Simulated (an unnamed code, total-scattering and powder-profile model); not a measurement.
# A powder scan of ScMo

Simulated profile: kinematic lines, pseudo-Voigt shape with a Gaussian part from the instrument and a Lorentzian part 0.9λ/(D cos θ) + 4ε tan θ from the sample; no absorption or asymmetry.

Set-up: X-rays of λ = 0.4959 Å; 2° to 35° in steps of 0.003°; instrument width H² = U tan²θ + V tan θ + W with U = 0.00232, V = -6.35e-06, W = 0.000105 deg²; strongest peak 100000 counts, Poisson noise, background 0.5 % of it at low angle. The phase is pure ScMo. The structure is made up (other elements in a known structure type) and was relaxed with DFT (PBEsol) in that symmetry; it need not be stable. Peaks picked from the smoothed scan:

```
2θ (°)  height  FWHM (°)
 5.877    20.5     0.066
11.252    32.3     0.066
11.770    26.8     0.065
12.703   100.0     0.067
16.311    21.0     0.068
17.696     1.1     0.069
19.552    15.7     0.068
20.433     4.5     0.064
21.017    19.1     0.069
22.614     3.8     0.055
22.881    17.8     0.069
23.385    13.1     0.066
23.665     2.8     0.055
25.565     4.4     0.069
26.276     4.0     0.068
26.486     1.9     0.058
28.859     5.5     0.070
30.066     2.3     0.067
30.660     8.5     0.072
30.881     5.3     0.059
31.858     3.6     0.071
32.388     3.2     0.070
32.963     1.5     0.071
34.209     1.6     0.069
```

Picked widths are read at half the prominence, so those of peaks with close neighbours or at the end of the range are artefacts.

**Task.** Index the well-separated peaks and refine the cell.

On hexagonal axes (1/d² = 4(h² + hk + k²)/(3a²) + l²/c²) the peaks free of neighbours at other d are 5.877° = 001, 11.252° = 100, 11.770° = 002, 12.703° = 101, 16.311° = 102, 19.552° = 110, 20.433° = 111, 21.017° = 103, 22.614° = 200, 22.881° = 112, 23.385° = 201, 23.665° = 004, 25.565° = 202, 26.276° = 104, 28.859° = 203, 30.066° = 210, 30.660° = 211, 30.881° = 114. Least squares on the picked positions gives a = 2.9206 Å, c = 4.8366 Å, r.m.s. 0.0006° in 2θ. The other picked peaks are weak, overlap or lie at the end of the range, and are left out of the fit.

The simulation used a = 2.9205 Å, c = 4.8367 Å in P-6m2, with crystallites of 40 nm; 26 lines above 0.2 % of the strongest lie in the range and 24 maxima were picked. The fitted edges miss the true ones by up to 0.0001 Å.

In the true structure no condition holds for general hkl: the lattice is primitive. The space group sets no further condition on zones or rows. Absences alone leave P3, P-3, P312, P321, P3m1, P31m, P-31m, P-3m1, P6, P-6, P6/m, P622, P6mm, P-6m2, P-62m and P6/mmm; intensities must choose among them.

Measured cost: 4.5 s on 4 threads of Arm Neoverse V2, shared host (unnamed code, cell relaxation, PBEsol, ScMo, 2 atoms, k-mesh 10×10×6, cutoff 420 eV).

[Logs are printed without paths, hosts, clocks, repeated set-up lines and the standing remarks that a program may print on its own settings, such as how far it seeks lower states.]

[A formula made up here can match a known compound.]
